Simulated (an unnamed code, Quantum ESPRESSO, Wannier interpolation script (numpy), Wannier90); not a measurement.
# free-standing square Pd monolayer, spacing 2.603 A: intrinsic Hall effects, part 2 of 3

Wanted: a Wannier model of free-standing square Pd monolayer, spacing 2.603 A with spin–orbit coupling, checked against the run, and its Hall response.

Quantum ESPRESSO and Wannier90; PBE, plane waves, spinors with spin–orbit coupling; Wannier interpolation.

So far. Step 2 (SCF on spinors): The run ends ferromagnetic, in the typed pattern.

In doubt: a PseudoDojo file used here is known to give poor structures and forces, which bears on pressures, cells, forces and phonons.

## (7) Check of the interpolation

Level of this step: PBE plane-wave DFT on spinors with spin-orbit coupling, PseudoDojo norm-conserving fully relativistic potentials; Wannier interpolation (Wannier90).

Before any sum the model is held against the path.

Input file w.win:

```
(the same file with)
geninterp = true
```

Run with:

```bash
$ OMP_NUM_THREADS=1 postw90.x w > geninterp.out
```

The log of the run:

```text
[excerpt: banners, tables of k-points and intermediate centres left out]
                                    SYSTEM
                                    ------
                              Lattice Vectors (Ang)
                    a_1     2.603000   0.000000   0.000000
                    a_2     0.000000   2.603000   0.000000
                    a_3     0.000000   0.000000  14.000000
                   Unit Cell Volume:      94.85853  (Ang^3)
                        Reciprocal-Space Vectors (Ang^-1)
                    b_1     2.413825   0.000000   0.000000
                    b_2     0.000000   2.413825   0.000000
                    b_3     0.000000   0.000000   0.448799
 *----------------------------------------------------------------------------*
 |   Site       Fractional Coordinate          Cartesian Coordinate (Ang)     |
 +----------------------------------------------------------------------------+
 | pd   1   0.00000   0.00000   0.50000   |    0.00000   0.00000   7.00000    |
 *----------------------------------------------------------------------------*
 *-------------------------------- POSTW90 -----------------------------------*
 |  Number of Wannier Functions               :                18             |
 |  Number of electrons per state             :                 1             |
 |  Scissor shift applied to conduction bands :             0.000             |
 |  Number of valence bands                   :       not defined             |
 |  Fermi energy (eV)                         :             0.000             |
 |  Output verbosity (1=low, 5=high)          :                 1             |
 |  Timing Level (1=low, 5=high)              :                 1             |
 |  Optimisation (0=memory, 3=speed)          :                 3             |
[... cut ...]
 *----------------------------------------------------------------------------*
 *----------------------------------------------------------------------------*
 *------------------------Generic Band Interpolation--------------------------*
 |  Compute Properties at given k-points      :                 T             |
 |  Calculate band gradients                  :                 F             |
 |  Write data into a single file             :                 T             |
 *----------------------------------------------------------------------------*
 *---------------------------------- K-MESH ----------------------------------*
 +----------------------------------------------------------------------------+
 |                    Distance to Nearest-Neighbour Shells                    |
 |                    ------------------------------------                    |
 |          Shell             Distance (Ang^-1)          Multiplicity         |
 |          -----             -----------------          ------------         |
 +----------------------------------------------------------------------------+
 | The b-vectors are chosen automatically                                     |
 | The following shells are used:                       1,  2                 |
 +----------------------------------------------------------------------------+
 |                        Shell   # Nearest-Neighbours                        |
 |                        -----   --------------------                        |
 |                          1               2                                 |
 |                          2               4                                 |
 +----------------------------------------------------------------------------+
 | Completeness relation is fully satisfied [Eq. (B1), PRB 56, 12847 (1997)]  |
 +----------------------------------------------------------------------------+
 |                  b_k Vectors (Ang^-1) and Weights (Ang^2)                  |
 |                  ----------------------------------------                  |
 |            No.         b_k(x)      b_k(y)      b_k(z)        w_b           |
 |            ---        --------------------------------     --------        |
 +----------------------------------------------------------------------------+
 |                           b_k Directions (Ang^-1)                          |
 |                           -----------------------                          |
 |            No.           x           y           z                         |
 |            ---        --------------------------------                     |
 +----------------------------------------------------------------------------+
 Reading restart information from file w.chk :
 written on   at 20:48:03 ... done
 *---------------------------------------------------------------------------*
 |                      Generic Band Interpolation routines                  |
 *---------------------------------------------------------------------------*
 |                                All done.                                  |
 *---------------------------------------------------------------------------*
 All done: postw90 exiting
```

Wannier model against the run's bands. The electronic bands at the labelled points (eV, zero at the Fermi level; # counts the bands kept):

| point | #7 | #8 | #9 | #10 | #11 | #12 | #13 | #14 |
| --- | --- | --- | --- | --- | --- | --- | --- | --- |
| Γ | -0.41 | -0.26 | -0.11 | -0.05 | 0.27 | 0.49 | 2.21 | 2.23 |
| halfway | -0.84 | -0.76 | -0.65 | -0.38 | -0.14 | 0.12 | 6.60 | 6.63 |
| X | -0.61 | -0.48 | -0.06 | 0.23 | 3.17 | 3.20 | 6.09 | 6.21 |
| halfway | -1.16 | -0.94 | -0.27 | -0.12 | 5.81 | 5.88 | 6.56 | 6.67 |
| M | -0.25 | -0.10 | 1.33 | 1.56 | 8.39 | 8.44 | 8.93 | 8.99 |
| halfway | -1.28 | -1.15 | -0.96 | -0.94 | 0.58 | 0.69 | 9.48 | 9.54 |
| Γ | -0.41 | -0.26 | -0.11 | -0.05 | 0.27 | 0.49 | 2.21 | 2.23 |

The same for DFT:

| point | #7 | #8 | #9 | #10 | #11 | #12 | #13 | #14 |
| --- | --- | --- | --- | --- | --- | --- | --- | --- |
| Γ | -0.41 | -0.26 | -0.11 | -0.05 | 0.27 | 0.49 | 2.21 | 2.23 |
| X | -0.60 | -0.47 | -0.06 | 0.23 | 2.67 | 2.69 | 6.04 | 6.16 |
| M | -0.24 | -0.09 | 1.33 | 1.56 | 7.84 | 7.89 | 8.34 | 8.39 |
| Γ | -0.41 | -0.26 | -0.11 | -0.05 | 0.27 | 0.49 | 2.21 | 2.23 |

Numbers from this step:

```yaml
miss_along_the_path_near_the_fermi_energy_r_m_s: 0.0202 eV
miss_along_the_path_near_the_fermi_energy_largest: 0.1708 eV
```

## (8) Hall conductivity by postw90

postw90 sums the same curvature point by point at zero temperature, here on a coarse mesh as a check of size and sign.

Input file w.win:

```
(the same file with)
berry = true
berry_task = ahc
berry_kmesh = 60 60 1
berry_curv_adpt_kmesh = 3
berry_curv_adpt_kmesh_thresh = 100
fermi_energy_min = -2.7911
fermi_energy_max = -0.7911
fermi_energy_step = 0.1
```

Run with:

```bash
$ OMP_NUM_THREADS=1 mpirun -n 2 postw90.x w > ahc.out
```

The log of the run:

```text
[excerpt: banners, tables of k-points and intermediate centres left out]
                                    SYSTEM
                                    ------
                              Lattice Vectors (Ang)
                    a_1     2.603000   0.000000   0.000000
                    a_2     0.000000   2.603000   0.000000
                    a_3     0.000000   0.000000  14.000000
                   Unit Cell Volume:      94.85853  (Ang^3)
                        Reciprocal-Space Vectors (Ang^-1)
                    b_1     2.413825   0.000000   0.000000
                    b_2     0.000000   2.413825   0.000000
                    b_3     0.000000   0.000000   0.448799
 *----------------------------------------------------------------------------*
 |   Site       Fractional Coordinate          Cartesian Coordinate (Ang)     |
 +----------------------------------------------------------------------------+
 | pd   1   0.00000   0.00000   0.50000   |    0.00000   0.00000   7.00000    |
 *----------------------------------------------------------------------------*
 *-------------------------------- POSTW90 -----------------------------------*
 |  Number of Wannier Functions               :                18             |
 |  Number of electrons per state             :                 1             |
 |  Scissor shift applied to conduction bands :             0.000             |
 |  Number of valence bands                   :       not defined             |
 |  Fermi energy     :      21 steps from   -2.791 to   -0.791 eV             |
 |  Output verbosity (1=low, 5=high)          :                 1             |
 |  Timing Level (1=low, 5=high)              :                 1             |
 |  Optimisation (0=memory, 3=speed)          :                 3             |
[... cut ...]
 ==========    -0.0000     0.0000   181.9320
 Fermi energy (ev):   -1.7911
  Points triggering refinement:    0( 0.00%)
 AHC (S/cm)       x          y          z
 ==========    -0.0000     0.0000   135.2787
 Fermi energy (ev):   -1.6911
  Points triggering refinement:    0( 0.00%)
 AHC (S/cm)       x          y          z
 ==========    -0.0000     0.0000   108.9104
 Fermi energy (ev):   -1.5911
  Points triggering refinement:   12( 0.33%)
 AHC (S/cm)       x          y          z
 ==========    -0.0000     0.0000   110.8605
 Fermi energy (ev):   -1.4911
  Points triggering refinement:    0( 0.00%)
 AHC (S/cm)       x          y          z
 ==========    -0.0000     0.0000    11.4619
 Fermi energy (ev):   -1.3911
  Points triggering refinement:    0( 0.00%)
 AHC (S/cm)       x          y          z
 ==========    -0.0000     0.0000     8.1080
 Fermi energy (ev):   -1.2911
  Points triggering refinement:    0( 0.00%)
 AHC (S/cm)       x          y          z
 ==========    -0.0000     0.0000     8.7323
 Fermi energy (ev):   -1.1911
  Points triggering refinement:    0( 0.00%)
 AHC (S/cm)       x          y          z
 ==========    -0.0000     0.0000     3.5691
 Fermi energy (ev):   -1.0911
  Points triggering refinement:    0( 0.00%)
 AHC (S/cm)       x          y          z
 ==========    -0.0000     0.0000     3.1474
 Fermi energy (ev):   -0.9911
  Points triggering refinement:    0( 0.00%)
 AHC (S/cm)       x          y          z
 ==========    -0.0000     0.0000     2.8329
 Fermi energy (ev):   -0.8911
  Points triggering refinement:    0( 0.00%)
 AHC (S/cm)       x          y          z
 ==========    -0.0000     0.0000     2.4673
 Fermi energy (ev):   -0.7911
  Points triggering refinement:    0( 0.00%)
 AHC (S/cm)       x          y          z
 ==========    -0.0000     0.0000     2.2447
 All done: postw90 exiting
```

T = 0 K, mesh [60, 60, 1]. The anomalous Hall conductivity, xy by shift of the Fermi energy, zero at the Fermi energy typed for the model:

| shift of the Fermi energy (eV) | anomalous Hall conductivity, xy (e²/h) |
| --- | --- |
| -1.000 | -0.172 |
| -0.900 | 0.669 |
| -0.800 | 0.374 |
| -0.700 | -0.841 |
| -0.600 | 1.07 |
| -0.500 | 1.20 |
| -0.400 | -0.295 |
| -0.300 | -0.537 |
| -0.200 | -0.49 |
| -0.100 | 0.657 |
| 0.000 | 0.489 |
| 0.100 | 0.394 |
| 0.200 | 0.401 |
| 0.300 | 0.042 |
| 0.400 | 0.029 |
| 0.500 | 0.031 |
| 0.600 | 0.013 |
| 0.700 | 0.011 |
| 0.800 | 0.01 |
| 0.900 | 0.009 |
| 1.000 | 0.008 |

The scan is centred on the Fermi energy typed for the model. At zero temperature and on this coarse mesh it is a rough check: at zero shift it gives 0.489 against 0.439 from the script's dense sum.

(Continued in part 3 of 3.)

[Logs and program files are shortened in this print: banners, set-up blocks, solver, clock and traceback lines can be left out without a mark of their own.]

[Logs are printed without paths, hosts, clocks, repeated set-up lines and the standing remarks that a program may print on its own settings, such as how far it seeks lower states.]

[Hosts, paths, dates, database ids (printed as entryN), source tags and the programs' standing remarks are cut or masked in the printed files.]

[Where a cell is said to come from a database of computed structures, the database is the Materials Project.]

[Lattice constants of own cells that a recipe calls measured were typed without a cited source.]

[This study's Quantum ESPRESSO runs used version 7.5.]
